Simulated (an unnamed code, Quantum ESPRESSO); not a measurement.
# STM maps of graphene, 3×3 cell, one C replaced by N, part 4 of 4

What would a tunnelling microscope show on graphene, 3×3 cell, one C replaced by N at either bias?

Quantum ESPRESSO 7.5; plane-wave DFT, PBEsol, GBRV ultrasoft pseudopotentials; geometry and cross-check by the unnamed code with PAW datasets.

So far. Step 4 (Potential by pp.x): The vacuum is flat to 0.1 meV/Å, so its level is well defined. Inside the slab the curve depends on the local part of the pseudopotentials; only the vacuum level has a meaning of its own.

## Step 9: The same in the unnamed code

As a check, the same structure is run in the unnamed code.

Level of this step: plane-wave DFT, PBE, unnamed-code PAW (unnamed code).

Input file input.yaml:

```yaml
crystal:
  lattice:
    - [7.401, 0.0, 0.0]
    - [-3.7005, 6.4094540134, 0.0]
    - [0.0, 0.0, 15.0]
  atoms:
    - { symbol: "N", position: [0.2222222222, 0.1111111111, 0.5], spin: 1.0 }
    - { symbol: C, position: [0.2225760966, 0.4435240808, 0.5] }
    - { symbol: C, position: [0.2225760966, 0.7790520159, 0.5] }
    - { symbol: C, position: [0.5542813174, 0.1107572367, 0.5] }
    - { symbol: C, position: [0.5542813174, 0.4435240808, 0.5] }
    - { symbol: C, position: [0.5555555556, 0.7777777778, 0.5] }
    - { symbol: C, position: [0.8898092526, 0.1107572367, 0.5] }
    - { symbol: C, position: [0.8888888889, 0.4444444444, 0.5] }
    - { symbol: C, position: [0.8898092526, 0.7790520159, 0.5] }
    - { symbol: C, position: [0.111620586, 0.2217127473, 0.5] }
    - { symbol: C, position: [0.110588971, 0.5552944855, 0.5] }
    - { symbol: C, position: [0.111620586, 0.8899078387, 0.5] }
    - { symbol: C, position: [0.4434254946, 0.2217127473, 0.5] }
    - { symbol: C, position: [0.444520213, 0.5557070926, 0.5] }
    - { symbol: C, position: [0.444520213, 0.8888131204, 0.5] }
    - { symbol: C, position: [0.7780388478, 0.2227443623, 0.5] }
    - { symbol: C, position: [0.7780388478, 0.5552944855, 0.5] }
    - { symbol: C, position: [0.7776262407, 0.8888131204, 0.5] }
magnetization:
  spin_polarized: true
kpoints:
  mp_grid: { grid: [7, 7, 1] }
hamiltonian:
  xc: pbe
scf:
  occupations: { method: fermi_dirac, width: 0.05 }
  convergence: { dr2_threshold: 1.0e-08 }
output:
  band_densities:
    - { e_range: [-1.0, 0.0] }
    - { e_range: [0.0, 1.0] }
    - { e_range: [-0.4, 0.4] }
  write_potential: true
  write_density: true
  volumetric_format: npy
```

Command:

```
dft run input.yaml --threads 4 --pin off --max-ram 8192MiB --backend cpu --events-out ev --progress --plain --runs-dir out
```

Numbers of over 12 decimals in the logs are rounded to 6 here.

The program printed:

```text
[...]
Crystal: 18 atoms, lattice volume = 711.546 Å³
Basis set: ecut = 420 eV, 13875 PW (Γ)
Bands: 55, of which v1, the nominal top of the filled ones, is band 37 counted from 1 (36 counted from 0)
Symmetry: 12 space group operations
[...]
k-points: 8 of 49 (time reversal used)
[...]
Starting moments: Σ|m| = 1 μB on 1 of 18 sites
[...]
SCF iter   1: F=—  HF=-4658.238208 eV  |F-HF|=—  |Δ(HF+E_count)|=         —  Δρ=3.11e-2 (↑3.06e-2 ↓3.11e-2)  dr2=2.46e1  dr2_m=3.60e-1  M=0.162 μB ∫|m|=0.307 μB  β_m=0.30  ethr=3.10e-3  ⟨swp⟩=10.3  Hψ=5262  notcnv=0  defer=87
[...]
SCF iter  17: F=-4648.946112 eV  HF=-4648.946112 eV  |F-HF|=3.64e-9  |Δ(HF+E_count)|=   2.86e-8  Δρ=9.19e-8 (↑9.19e-8 ↓6.24e-8)  dr2=7.24e-11  dr2_m=1.76e-11  M=0.000 μB ∫|m|=0.000 μB  ethr=1.46e-12  ⟨swp⟩=5.1  Hψ=2423  notcnv=0
SCF 1 converged in 17 iterations: F = -4648.946112 eV  dr2 = 7.24e-11
[...]
SCF converged after 17 iterations
Magnetization: 0.0000 μB (36.5000 up, 36.5000 down)
Absolute magnetization: 0.0000 μB (∫|ρ↑−ρ↓|, with the PAW one-centre terms)
[...]
Per-site moments (μB) at R_I (Å): [(1.384928836089864e-6, 0.584839), (-5.333656080198277e-10, 0.586447), (-5.333656151151053e-10, 0.586447), (-5.333656466578844e-10, 0.586447), (-5.333656071887331e-10, 0.586447), (-8.107271109621297e-8, 0.587133), (-5.333656329581917e-10, 0.586447), (-1.959921117407868e-8, 0.586153), (-5.333656182300498e-10, 0.586447), (1.803236468582025e-7, 0.584839), (2.2699861966997643e-7, 0.586153), (1.8032364688101793e-7, 0.584839), (1.8032364686084534e-7, 0.584839), (7.064839171309631e-7, 0.586810), (7.064839171660783e-7, 0.586810), (2.269986196744825e-7, 0.586153), (2.2699861966059758e-7, 0.586153), (7.064839171558926e-7, 0.586810)]
Free energy (F): -4648.946112 eV
[...]
Internal energy: -4648.922631 eV  (E = F + TS)
E sigma→0 (E₀):  -4648.934372 eV
Entropy (-TS):   -0.023481 eV (-1.304 meV/atom)
Fermi energy:    -0.804372 eV
[...]
--- Band table (eV; the first three rows and the last of 16) ---
  k-point 0 ↑: bands = [... 33 lower, -5.0472, -2.5311, -1.8204, -1.8204, -1.7172, 1.5136, 1.9408, 2.4397, ... 14 higher]
  k-point 1 ↑: bands = [... 33 lower, -5.1574, -2.9823, -2.5372, -1.3888, -1.0213, 1.4278, 1.5866, 2.2190, ... 14 higher]
  k-point 2 ↑: bands = [... 33 lower, -4.8316, -3.6392, -3.3031, -0.7940, -0.3060, 0.5492, 1.5020, 1.7626, ... 14 higher]
  k-point 7 ↓: bands = [... 33 lower, -4.3015, -4.0079, -3.7433, -0.7115, -0.1931, -0.0248, 1.2810, 2.1406, ... 14 higher]
--- Band densities, each state counted as filled ---
  window                                       electrons  max residual (eV)  cut levels
  e_range: [-1, 0]                   0.387755 + 0.387755             3.9e-6           0
  e_range: [0, 1]                    1.836735 + 1.836735             2.3e-4           0
  e_range: [-0.4, 0.4]               1.102041 + 1.102041             1.6e-4           0
```

Run time: 29 s. Hardware: 4 threads of Arm Neoverse V2, shared host; peak memory 1.5 GiB; 1.8 min of CPU time.

Numbers from this step:

- free energy: -4648.9461 eV
- energy at zero smearing: -4648.9344 eV
- smearing term TS: 0.02348 eV
- Fermi energy: -0.8044 eV
- corrugation, -1 to 0 eV, current set at 2.5 Å: 0.7124 Å
- corrugation, -1 to 0 eV, current set at 3.5 Å: 0.6552 Å
- decay constant κ of the states from -1 to 0 eV (the density falls as exp(−2κz)): 1.479 Å⁻¹
- apparent barrier height (κ/0.512)², -1 to 0 eV: 8.333 eV
- corrugation, 0 to 1 eV, current set at 2.5 Å: 0.7362 Å
- corrugation, 0 to 1 eV, current set at 3.5 Å: 0.5119 Å
- decay constant κ of the states from 0 to 1 eV (the density falls as exp(−2κz)): 1.425 Å⁻¹
- apparent barrier height (κ/0.512)², 0 to 1 eV: 7.742 eV
- corrugation, -0.4 to 0.4 eV, current set at 2.5 Å: 0.9213 Å
- corrugation, -0.4 to 0.4 eV, current set at 3.5 Å: 0.9267 Å

Tip height over the top atom over a1 and a2. Window -1 to 0 eV about the Fermi level; constant current, set by the mean density at 2.5 Å.

Values in Å, 12 rows by 16 columns, each cell a mean:
```
2.45 2.54 2.59 2.55 2.44 2.41 2.51 2.60 2.57 2.42 2.28 2.41 2.57 2.60 2.51 2.42
2.63 2.67 2.66 2.61 2.55 2.55 2.59 2.60 2.54 2.45 2.47 2.57 2.61 2.58 2.55 2.56
2.54 2.55 2.57 2.57 2.52 2.46 2.45 2.47 2.47 2.45 2.45 2.45 2.47 2.52 2.56 2.57
2.23 2.39 2.54 2.52 2.37 2.16 2.26 2.45 2.50 2.42 2.23 2.17 2.39 2.53 2.52 2.37
2.31 2.52 2.60 2.52 2.33 2.28 2.47 2.59 2.57 2.42 2.27 2.37 2.55 2.59 2.47 2.26
2.50 2.59 2.60 2.53 2.48 2.52 2.59 2.60 2.56 2.49 2.50 2.57 2.60 2.55 2.42 2.38
2.41 2.47 2.54 2.57 2.55 2.51 2.49 2.53 2.56 2.56 2.51 2.45 2.43 2.41 2.39 2.38
2.18 2.41 2.58 2.60 2.49 2.32 2.38 2.56 2.61 2.53 2.31 2.18 2.34 2.45 2.41 2.26
2.43 2.60 2.66 2.55 2.27 2.21 2.48 2.65 2.65 2.51 2.36 2.41 2.55 2.58 2.48 2.35
2.63 2.65 2.55 2.28 2.04 2.28 2.56 2.66 2.64 2.56 2.53 2.57 2.60 2.58 2.54 2.55
2.54 2.41 2.15 2.01 2.01 2.25 2.48 2.57 2.58 2.54 2.48 2.43 2.45 2.51 2.56 2.58
2.24 2.16 2.20 2.21 2.14 2.18 2.37 2.52 2.55 2.45 2.22 2.15 2.39 2.53 2.53 2.43
```
Columns: a1 from 0 to 0.96; rows upwards: a2 from 0 to 0.96.

Tip height over the top atom over a1 and a2. Window -1 to 0 eV about the Fermi level; constant current, set by the mean density at 3.5 Å.

Ten even steps from '0' (3.11 Å) to '9' (3.76 Å):
```
7889998766555542113455566
8999998765565542234565567
8999998665565543345565667
8999987655555444455555678
8888876554444444444445677
7777765433333444333345667
5556654321233443211345665
3345654200234442101355554
1356653101345542003466541
2456653223455542134666421
3566654334565543356665321
3566654455565544556654212
3556655555555555565542112
3455666665566666554321112
2346777666667776532111111
1357888766778876421122221
3578998777889876322344321
5789998778999976434555444
7899998778999976555666555
8999986679999876566666567
8999865679999876556665667
8988643678988765554455678
8877545678877654333345677
7777666777766543101345667
7778888776665542001345666
```
Columns: a1 from 0 to 0.96; rows upwards: a2 from 0 to 0.96.

## Step 10: SCF with pw.x, with K_POINTS = [2, 2, 1] and nosym = True

A sensitivity test on the input.

Level of this step: plane-wave DFT, PBEsol, GBRV ultrasoft pseudopotentials (Quantum ESPRESSO 7.5).

Input file scf.w0.in:

```
&control
  prefix = 'scf.w0'
  outdir = './out'
  pseudo_dir = './pseudo'
  calculation = 'scf'
  tprnfor = .true.
/
&system
  ibrav = 0
  nat = 18
  ntyp = 2
  ecutwfc = 40
  ecutrho = 200
  occupations = 'smearing'
  smearing = 'gaussian'
  degauss = 0.01
  nosym = .true.
  nspin = 2
  starting_magnetization(1) = 0.17
/
&electrons
  conv_thr = 1e-07
  mixing_beta = 0.4
  electron_maxstep = 120
  mixing_mode = 'local-TF'
/
ATOMIC_SPECIES
  N   14.0070  n_pbesol_v1.2.uspp.F.UPF
  C   12.0110  c_pbesol_v1.2.uspp.F.UPF
CELL_PARAMETERS angstrom
  7.40099999999502 0.00000000000000 0.00000000000000
  -3.70049999999751 6.40945401340432 0.00000000000000
  0.00000000000000 0.00000000000000 15.00000000000000
ATOMIC_POSITIONS crystal
  N   0.222222222222 0.111111111111 0.500000000000
  C   0.222576096645 0.443524080754 0.500000000000
  C   0.222576096645 0.779052015892 0.500000000000
  C   0.554281317442 0.110757236688 0.500000000000
  C   0.554281317442 0.443524080754 0.500000000000
  C   0.555555555556 0.777777777778 0.500000000000
  C   0.889809252580 0.110757236688 0.500000000000
  C   0.888888888889 0.444444444444 0.500000000000
  C   0.889809252580 0.779052015892 0.500000000000
  C   0.111620586036 0.221712747297 0.500000000000
  C   0.110588971043 0.555294485521 0.500000000000
  C   0.111620586036 0.889907838739 0.500000000000
  C   0.443425494594 0.221712747297 0.500000000000
  C   0.444520212965 0.555707092597 0.500000000000
  C   0.444520212965 0.888813120368 0.500000000000
  C   0.778038847812 0.222744362290 0.500000000000
  C   0.778038847812 0.555294485521 0.500000000000
  C   0.777626240736 0.888813120368 0.500000000000
K_POINTS automatic
  2 2 1 0 0 0
```

Command:

```
OMP_NUM_THREADS=1 mpirun -n 4 pw.x -nk 1 -in scf.w0.in > scf.w0.out
```

The program printed:

```text
[banner, memory and clock lines left out]
Program PWSCF v.7.5 starts
[citation notice left out]

[...]
bravais-lattice index     =            0
     lattice parameter (alat)  =      13.9859  a.u.
     unit-cell volume          =    4801.7473 (a.u.)^3
     number of atoms/cell      =           18
     number of atomic types    =            2
     number of electrons       =        73.00
     number of Kohn-Sham states=           44
     kinetic-energy cutoff     =      40.0000  Ry
     charge density cutoff     =     200.0000  Ry
     scf convergence threshold =      1.0E-07
     mixing beta               =       0.4000
     number of iterations used =            8  local-TF  mixing
     Exchange-correlation= SLA  PW   PSX  PSC
                           (   1   4  10   8   0   0   0)

[...]
PseudoPot. # 1 for N  read from file:
     ./pseudo/n_pbesol_v1.2.uspp.F.UPF
     Pseudo is Ultrasoft + core correction, Zval =  5.0
     Generated by new atomic code, or converted to UPF format
     Using radial grid of  729 points,  4 beta functions with:
                l(1) =   0
                l(2) =   0
                l(3) =   1
                l(4) =   1
     Q(r) pseudized with  8 coefficients,  rinner =    0.900   0.900   0.900

     PseudoPot. # 2 for C  read from file:
     ./pseudo/c_pbesol_v1.2.uspp.F.UPF
     Pseudo is Ultrasoft + core correction, Zval =  4.0
     Generated by new atomic code, or converted to UPF format
     Using radial grid of  721 points,  4 beta functions with:
                l(1) =   0
                l(2) =   0
                l(3) =   1
                l(4) =   1
     Q(r) pseudized with  8 coefficients,  rinner =    1.100   1.100   1.100

     atomic species   valence    mass     pseudopotential
     N                 5.00    14.00700     N ( 1.00)
     C                 4.00    12.01100     C ( 1.00)

     Starting magnetic structure
     atomic species   magnetization
     N               0.170
     C               0.000

     No symmetry found

[...]
number of k points=     4  Gaussian smearing, width (Ry)=  0.0100
[...]
Dense  grid:   229543 G-vectors     FFT dimensions: (  64,  64, 128)

     Smooth grid:   164035 G-vectors     FFT dimensions: (  60,  60, 120)

     Generating pointlists ...
     new r_m :   0.0790 (alat units)  1.1052 (a.u.) for type    1
     new r_m :   0.0790 (alat units)  1.1052 (a.u.) for type    2

     Initial potential from superposition of free atoms

     starting charge      72.9993, renormalised to      73.0000

     negative rho (up, down):  1.207E-03 1.206E-03
     Starting wfcs are   72 randomized atomic wfcs

     Self-consistent Calculation

     iteration #  1     ecut=    40.00 Ry     beta= 0.40
     Davidson diagonalization with overlap
     ethr =  1.00E-02,  avg # of iterations =  2.0

     negative rho (up, down):  1.762E-07 1.781E-07

     total energy              =    -215.54541950 Ry
     estimated scf accuracy    <       1.72981140 Ry

     total magnetization       =     0.00 Bohr mag/cell
     absolute magnetization    =     0.26 Bohr mag/cell

     iteration #  2     ecut=    40.00 Ry     beta= 0.40
[...]
total energy              =    -214.99470985 Ry
     estimated scf accuracy    <       1.00108639 Ry

     total magnetization       =     0.00 Bohr mag/cell
     absolute magnetization    =     0.20 Bohr mag/cell

     iteration #  3     ecut=    40.00 Ry     beta= 0.40
[...]
total energy              =    -215.15864564 Ry
     estimated scf accuracy    <       0.08888774 Ry

     total magnetization       =    -0.00 Bohr mag/cell
     absolute magnetization    =     0.07 Bohr mag/cell

     iteration #  4     ecut=    40.00 Ry     beta= 0.40
[...]
total energy              =    -215.12935964 Ry
     estimated scf accuracy    <       0.08983586 Ry

     total magnetization       =     0.00 Bohr mag/cell
     absolute magnetization    =     0.05 Bohr mag/cell

     iteration #  5     ecut=    40.00 Ry     beta= 0.40
[...]
total energy              =    -215.12915629 Ry
     estimated scf accuracy    <       0.02517514 Ry

     total magnetization       =     0.00 Bohr mag/cell
     absolute magnetization    =     0.02 Bohr mag/cell

     iteration #  6     ecut=    40.00 Ry     beta= 0.40
[...]
negative rho (up, down):  2.774E-03 2.752E-03

[...]
total energy              =    -215.12834208 Ry
     estimated scf accuracy    <       0.01441118 Ry

     total magnetization       =    -0.00 Bohr mag/cell
     absolute magnetization    =     0.01 Bohr mag/cell

[...]
iteration # 12     ecut=    40.00 Ry     beta= 0.40
[...]
negative rho (up, down):  5.864E-04 5.863E-04

[...]
total energy              =    -215.12596014 Ry
     estimated scf accuracy    <       0.00000314 Ry

     total magnetization       =     0.00 Bohr mag/cell
     absolute magnetization    =     0.00 Bohr mag/cell

     iteration # 13     ecut=    40.00 Ry     beta= 0.40
[...]
negative rho (up, down):  5.553E-04 5.552E-04

[...]
total energy              =    -215.12596297 Ry
     estimated scf accuracy    <       0.00000075 Ry

     total magnetization       =     0.00 Bohr mag/cell
     absolute magnetization    =     0.00 Bohr mag/cell

     iteration # 14     ecut=    40.00 Ry     beta= 0.40
[...]
negative rho (up, down):  5.259E-04 5.258E-04

[...]
total energy              =    -215.12596290 Ry
     estimated scf accuracy    <       0.00000019 Ry

     total magnetization       =     0.00 Bohr mag/cell
     absolute magnetization    =     0.00 Bohr mag/cell

     iteration # 15     ecut=    40.00 Ry     beta= 0.40
[...]
negative rho (up, down):  5.350E-04 5.350E-04

     Magnetic moment per site  (integrated on atomic sphere of radius R)
     atom   1 (R=0.079)  charge=  2.6755  magn=  0.0000
     atom   2 (R=0.079)  charge=  1.6854  magn=  0.0000
     atom   3 (R=0.079)  charge=  1.6854  magn=  0.0000
     atom   4 (R=0.079)  charge=  1.6864  magn=  0.0000
     atom   5 (R=0.079)  charge=  1.6864  magn=  0.0000
     atom   6 (R=0.079)  charge=  1.6892  magn=  0.0000
     atom   7 (R=0.079)  charge=  1.6814  magn=  0.0000
     atom   8 (R=0.079)  charge=  1.6906  magn=  0.0000
     atom   9 (R=0.079)  charge=  1.6814  magn=  0.0000
     atom  10 (R=0.079)  charge=  1.6552  magn= -0.0000
     atom  11 (R=0.079)  charge=  1.6794  magn= -0.0000
     atom  12 (R=0.079)  charge=  1.6552  magn= -0.0000
     atom  13 (R=0.079)  charge=  1.6584  magn= -0.0000
     atom  14 (R=0.079)  charge=  1.6883  magn= -0.0000
     atom  15 (R=0.079)  charge=  1.6883  magn= -0.0000
     atom  16 (R=0.079)  charge=  1.6802  magn= -0.0000
     atom  17 (R=0.079)  charge=  1.6802  magn= -0.0000
     atom  18 (R=0.079)  charge=  1.6841  magn= -0.0000

[...]
End of self-consistent calculation

 ------ SPIN UP ------------

          k = 0.0000 0.0000 0.0000 ( 20475 PWs)   bands (ev):

   -23.2504 -20.4509 -19.0423 -19.0423 -18.6009 -18.6009 -18.5774 -15.4000
   -14.7528 -14.7528 -14.3522 -12.9557 -12.9557 -11.9919 -11.8152 -11.8152
   -11.4744 -11.4744 -11.4251  -9.8534  -8.4772  -8.4772  -7.8087  -7.7130
    -7.5483  -7.5482  -7.4299  -6.5951  -6.5951  -6.3328  -6.3328  -6.3178
    -5.0757  -5.0757  -2.6304  -1.9010  -1.9010  -1.7687   1.5329   1.8470
     2.4296   2.6811   2.9799   2.9799

          k = 0.0000-0.5774 0.0000 ( 20498 PWs)   bands (ev):

   -23.2096 -20.6055 -19.8137 -19.4850 -17.9543 -17.2291 -17.0578 -16.8554
   -16.1232 -15.3495 -13.9940 -13.8177 -13.2821 -13.1236 -11.0815 -10.6545
   -10.0690  -9.8573  -9.6701  -9.6424  -9.4773  -8.6318  -8.5989  -8.5339
    -8.2646  -7.4921  -7.4074  -7.2074  -7.1793  -6.4340  -5.9676  -5.3315
    -4.5939  -4.5845  -4.3722  -4.1298  -0.6657   0.1655   0.5563   0.6820
     0.7677   2.3841   2.4657   3.2953

[...]
the Fermi energy is    -1.2260 ev

!    total energy              =    -215.12596302 Ry
     estimated scf accuracy    <       0.00000002 Ry
     smearing contrib. (-TS)   =      -0.00000000 Ry
     internal energy E=F+TS    =    -215.12596302 Ry

     The total energy is F=E-TS. E is the sum of the following terms:
     one-electron contribution =   -1457.91199224 Ry
     hartree contribution      =     741.09098996 Ry
     xc contribution           =     -66.43785459 Ry
     ewald contribution        =     568.13289385 Ry

     total magnetization       =     0.00 Bohr mag/cell
     absolute magnetization    =     0.00 Bohr mag/cell

     convergence has been achieved in  15 iterations

     negative rho (up, down):  5.350E-04 5.350E-04

     Forces acting on atoms (cartesian axes, Ry/au):

     atom    1 type  1   force =    -0.00000053   -0.00000030    0.00000004
     atom    2 type  2   force =     0.00055781    0.00724963   -0.00000003
     atom    3 type  2   force =     0.00655727   -0.00314158    0.00000001
     atom    4 type  2   force =     0.00600492   -0.00411438   -0.00000000
     atom    5 type  2   force =    -0.00056061    0.00725755   -0.00000001
     atom    6 type  2   force =     0.00001028    0.00000587    0.00000001
     atom    7 type  2   force =    -0.00600211   -0.00411939   -0.00000003
     atom    8 type  2   force =     0.00000100    0.00000058   -0.00000001
     atom    9 type  2   force =    -0.00656859   -0.00313812    0.00000001
     atom   10 type  2   force =     0.01285615   -0.00743476   -0.00000003
     atom   11 type  2   force =     0.00125490    0.00072438    0.00000002
     atom   12 type  2   force =    -0.00001070    0.01485113    0.00000001
     atom   13 type  2   force =    -0.01286702   -0.00742868   -0.00000001
     atom   14 type  2   force =     0.00000138   -0.00398807   -0.00000001
     atom   15 type  2   force =    -0.00345311    0.00199514   -0.00000000
     atom   16 type  2   force =     0.00000842   -0.00145365    0.00000001
     atom   17 type  2   force =    -0.00125479    0.00073411    0.00000002
     atom   18 type  2   force =     0.00346533    0.00200054    0.00000001

     Total force =     0.032151     Total SCF correction =     0.000110

[...]
```

The changed values were drawn from a wide range, not chosen for quality; the comparison shows what they did here together.

Beside the run it was changed from:

```
        quantity   this run  unchanged run  difference
free energy (eV)  -2926.938      -2926.642       -0.30
  SCF iterations         15             14
```

The free energy moves by -16 meV an atom.

## Step 11: What came out

| Item | Value |
| --- | --- |
| corrugation, -1 to 0 eV, current set at 2.5 Å | 0.69 Å |
| corrugation, 0 to 1 eV, current set at 2.5 Å | 0.71 Å |
| corrugation, -0.4 to 0.4 eV, current set at 2.5 Å | 0.89 Å |
| work function | 3.43 eV |

What this shows: The largest range of heights, 0.89 Å, belongs to the window -0.4 to 0.4 eV. For filled states (-1 to 0 eV) the brightest point lies 0.2 Å, in the plane, from a top C atom, and the map's contrast (largest over least) is 33. For empty states (0 to 1 eV) the brightest point lies 0.6 Å, in the plane, from a top C atom, and the map's contrast (largest over least) is 29. A free electron at the Fermi level would decay with κ = 0.512 √3.43 = 0.95 1/Å; the first window decays with 1.71 1/Å, as deeper states and momentum along the surface both add to κ. Corrugations from the two codes differ by at most 0.03 Å. The unnamed code ran under PBE. The images are Tersoff-Hamann maps for an s-wave tip at heights below those of a real microscope, with no tip-induced band bending.

[Logs are printed without paths, hosts, clocks, repeated set-up lines and the standing remarks that a program may print on its own settings, such as how far it seeks lower states.]

[Hosts, paths, dates, database ids (printed as entryN), source tags and the programs' standing remarks are cut or masked in the printed files.]

[Maps of the electrostatic potential energy from the unnamed code leave out the sawtooth potential of an applied field or a dipole correction, so their vacuum need not be flat; planar profiles and work functions include it.]
